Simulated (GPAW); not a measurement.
# Collinear magnetic orders of 1 ML Cr on Cu(001), 3 substrate layers with GPAW, part 2 of 2

Does 1 ML Cr on Cu(001), 3 substrate layers prefer parallel or opposed moments, or none?

GPAW 26.7.0; PBE; plane waves with GPAW's PAW setups, scalar-relativistic.

So far, largest spin moment in the augmentation sphere (μB): step 2 (start 1: ferro +) 0.775; step 3 (start 2: antiferro q=(0,1/2,0) +-) 2.67.

**4. Run 3 (antiferro q=(1/2,1/2,0) +-)**

Reversing part of the moments tests the sign of the couplings between them.

This order needs a doubled cell of 8 atoms. Its mesh is chosen so that both cells sample the same points.

Contents of order3.py:

```python
import json
import numpy as np
from ase import Atoms
from ase.parallel import paropen, parprint
from gpaw import GPAW

atoms = Atoms(['Cu', 'Cu', 'Cu', 'Cu', 'Cu', 'Cu', 'Cr', 'Cr'],
    cell=[[5.112382, 0.0, 0.0],
         [2.556191, 2.556191, 0.0],
         [0.0, 0.0, 19.425192]],
    scaled_positions=[[0.0, 0.0, 0.360357],
         [0.5, 0.0, 0.360357],
         [0.0, 0.5, 0.453406],
         [0.5, 0.5, 0.453406],
         [0.0, 0.0, 0.546455],
         [0.5, 0.0, 0.546455],
         [0.0, 0.5, 0.639643],
         [0.5, 0.5, 0.639643]],
    pbc=True,
    magmoms=[0.0, 0.0, 0.0, 0.0, 0.0, 0.0, 2.5, -2.5])
atoms.calc = GPAW(mode={'name': 'pw', 'ecut': 500},
    xc='PBE',
    kpts={'size': (7, 14, 1), 'gamma': True},
    occupations={'name': 'fermi-dirac', 'width': 0.05},
    convergence={'density': 1e-05, 'energy': 1e-05},
    maxiter=250,
    symmetry={'tolerance': 1e-4},
    txt='order3.txt')
e = atoms.get_potential_energy(force_consistent=True)
res = {'free_energy': e, 'energy_sigma0': atoms.get_potential_energy(), 'fermi_energy': atoms.calc.get_fermi_level()}
res['moments'] = atoms.get_magnetic_moments().tolist()
res['total'] = atoms.get_magnetic_moment()
parprint('site moments (muB):', np.round(res['moments'], 3))
parprint(f"total moment: {res['total']:.3f} muB")
parprint(f'free energy: {e:.6f} eV')
atoms.calc.write('order3.gpw')
with paropen('results.json', 'w') as f:
    json.dump(res, f)
```

Started as:

```sh
$ OMP_NUM_THREADS=1 mpirun -n 4 gpaw python order3.py > order3.log
```

Numbers of over 12 decimals in the logs are rounded to 6 here.

The program printed:

```text
site moments (muB): [-0.    -0.    -0.029  0.029  0.     0.     2.914 -2.914]
total moment: -0.000 muB
free energy: -36.987035 eV

--- order3.txt ---
Input parameters:
  mode=PW(ecut=500),
  convergence={'density': 1e-05, 'energy': 1e-05},
  kpts=MonkhorstPack(size=(7, 14, 1), gamma=True),
  maxiter=250,
  occupations=Occupations(name='fermi-dirac', width=0.05),
  symmetry=Symmetry(tolerance=0.0001),
[...]
|         34 |        -0.611 |     1.000 |        -0.611 |     1.000 |
[...]
|         44 |         3.543 |     0.000 |         3.543 |     0.000 |
|         45 |         3.543 |     0.000 |         3.543 |     0.000 |
|         46 |         4.013 |     0.000 |         4.013 |     0.000 |
|        ... |               |           |               |           |
|         50 |         5.725 |     0.000 |         5.725 |     0.000 |

No gap
No difference between direct/indirect transitions

[key lines of the parts left out:]
Free energy:     -36.987035
Converged in 29 steps
dipole moment: (-68.012935, -22.272915, -0.014433)  # |e|*Ang
Fermi level: 0.469
```

It took 9.2 min on 4 MPI ranks of Arm Neoverse V1, shared host; peak memory 1.8 GiB; 37 min of CPU time.

Spin moment in the augmentation sphere by atom:

```csv
atom,spin moment in the augmentation sphere (μB)
Cu1,0.00
Cu2,0.00
Cu3,-0.03
Cu4,0.03
Cu5,0.00
Cu6,0.00
Cr7,2.91
Cr8,-2.91
```

Numbers from this step:

| Item | Value |
| --- | --- |
| magnetization | 0 μB |
| final state | antiferromagnetic |

It lies 599 meV a seeded atom under the first start, and its largest moment is 2.91 μB against 0.775 μB.

**5. Start 4: no spin polarisation**

A run without seeds gives the energy of the state without moments.

Contents of nospin.py:

```python
import json
import numpy as np
from ase import Atoms
from ase.parallel import paropen, parprint
from gpaw import GPAW

atoms = Atoms(['Cu', 'Cu', 'Cu', 'Cr'],
    cell=[[2.556191, 0.0, 0.0],
         [0.0, 2.556191, 0.0],
         [0.0, 0.0, 19.425192]],
    scaled_positions=[[0.0, 0.0, 0.360357],
         [0.5, 0.5, 0.453406],
         [0.0, 0.0, 0.546455],
         [0.5, 0.5, 0.639643]],
    pbc=True)
atoms.calc = GPAW(mode={'name': 'pw', 'ecut': 500},
    xc='PBE',
    kpts={'size': (14, 14, 1), 'gamma': True},
    occupations={'name': 'fermi-dirac', 'width': 0.05},
    convergence={'density': 1e-05, 'energy': 1e-05},
    maxiter=250,
    symmetry={'tolerance': 1e-4},
    txt='nospin.txt')
e = atoms.get_potential_energy(force_consistent=True)
res = {'free_energy': e, 'energy_sigma0': atoms.get_potential_energy(), 'fermi_energy': atoms.calc.get_fermi_level()}
parprint(f'free energy: {e:.6f} eV')
atoms.calc.write('nospin.gpw')
with paropen('results.json', 'w') as f:
    json.dump(res, f)
```

Started as:

```sh
$ OMP_NUM_THREADS=1 mpirun -n 4 gpaw python nospin.py > nospin.log
```

The program printed:

```text
free energy: -17.901216 eV

--- nospin.txt ---
Input parameters:
  mode=PW(ecut=500),
  convergence={'density': 1e-05, 'energy': 1e-05},
  kpts=MonkhorstPack(size=(14, 14, 1), gamma=True),
  maxiter=250,
  occupations=Occupations(name='fermi-dirac', width=0.05),
  symmetry=Symmetry(tolerance=0.0001),
  xc=XC(name='PBE')

Diagonalizing LCAO Hamiltonian
Converting LCAO to pw mode
   .-----.
  /|     |
 * |     |
[...]
|          0 |        -8.323 |     2.000 |
|        ... |               |           |
|         13 |        -1.887 |     2.000 |
|         14 |        -1.570 |     2.000 |
|         15 |        -1.460 |     2.000 |
|         16 |        -1.228 |     2.000 |
[...]
|         24 |         2.165 |     0.000 |
|         25 |         4.891 |     0.000 |
|         26 |         5.149 |     0.000 |
|         27 |         6.685 |     0.000 |

No gap
No difference between direct/indirect transitions

[key lines of the parts left out:]
Free energy:     -17.901216
Converged in 21 steps
dipole moment: (-11.146006, -11.146006, -0.027625)  # |e|*Ang
Fermi level: 0.286
```

The job ended after 29 s (4 MPI ranks; peak memory 0.79 GiB; 1.9 min of CPU time).

Numbers from this step:

```yaml
final_state: non-magnetic (no spin polarisation)
```

It lies 6.37 meV a seeded atom under the first start.

**6. Energies of the orders**

These are free energies at a smearing of 0.05 eV, so its entropy term is in the differences. They are divided by the number of seeded atoms, so that cells of unlike size compare. Wavevectors q in the names are fractions of the reciprocal vectors of the first run's cell.

Orders:

```csv
start,final state,typed order kept,energy over the lowest (meV a seeded atom),largest site moment (μB),net moment (μB a primitive cell),mesh matched,CPU time (s)
ferro +,ferromagnetic,yes,598.7,0.7752,0.9204,yes,334
"antiferro q=(0,1/2,0) +-",antiferromagnetic,yes,299.9,2.668,2.84e-4,yes,1768
"antiferro q=(1/2,1/2,0) +-",antiferromagnetic,yes,0,2.914,0,yes,2211
no spin polarisation,non-magnetic,-,592.3,0,0,yes,116.3
```

**7. Outcome**

```
lowest state found                 : antiferromagnetic (typed antiferro q=(1/2,1/2,0) +-)
largest site moment                : 2.91 μB
next state                         : antiferromagnetic, 300 meV a seeded atom higher
energy gained by spin polarisation : 592 meV a seeded atom
```

**Reading.** The lowest state found is antiferromagnetic, reached from the start antiferro q=(1/2,1/2,0) +-, with moments up to 2.91 μB. The next state costs 300 meV a seeded atom. This is the lowest of 4 finished starts, no proof of the ground state.

[Logs and program files are shortened in this print: banners, set-up blocks, solver, clock and traceback lines can be left out without a mark of their own.]

[Logs are printed without paths, hosts, clocks, repeated set-up lines and the standing remarks that a program may print on its own settings, such as how far it seeks lower states.]

[Hosts, paths, dates, database ids (printed as entryN), source tags and the programs' standing remarks are cut or masked in the printed files.]

[Where a cell is said to come from a database of computed structures, the database is the Materials Project.]
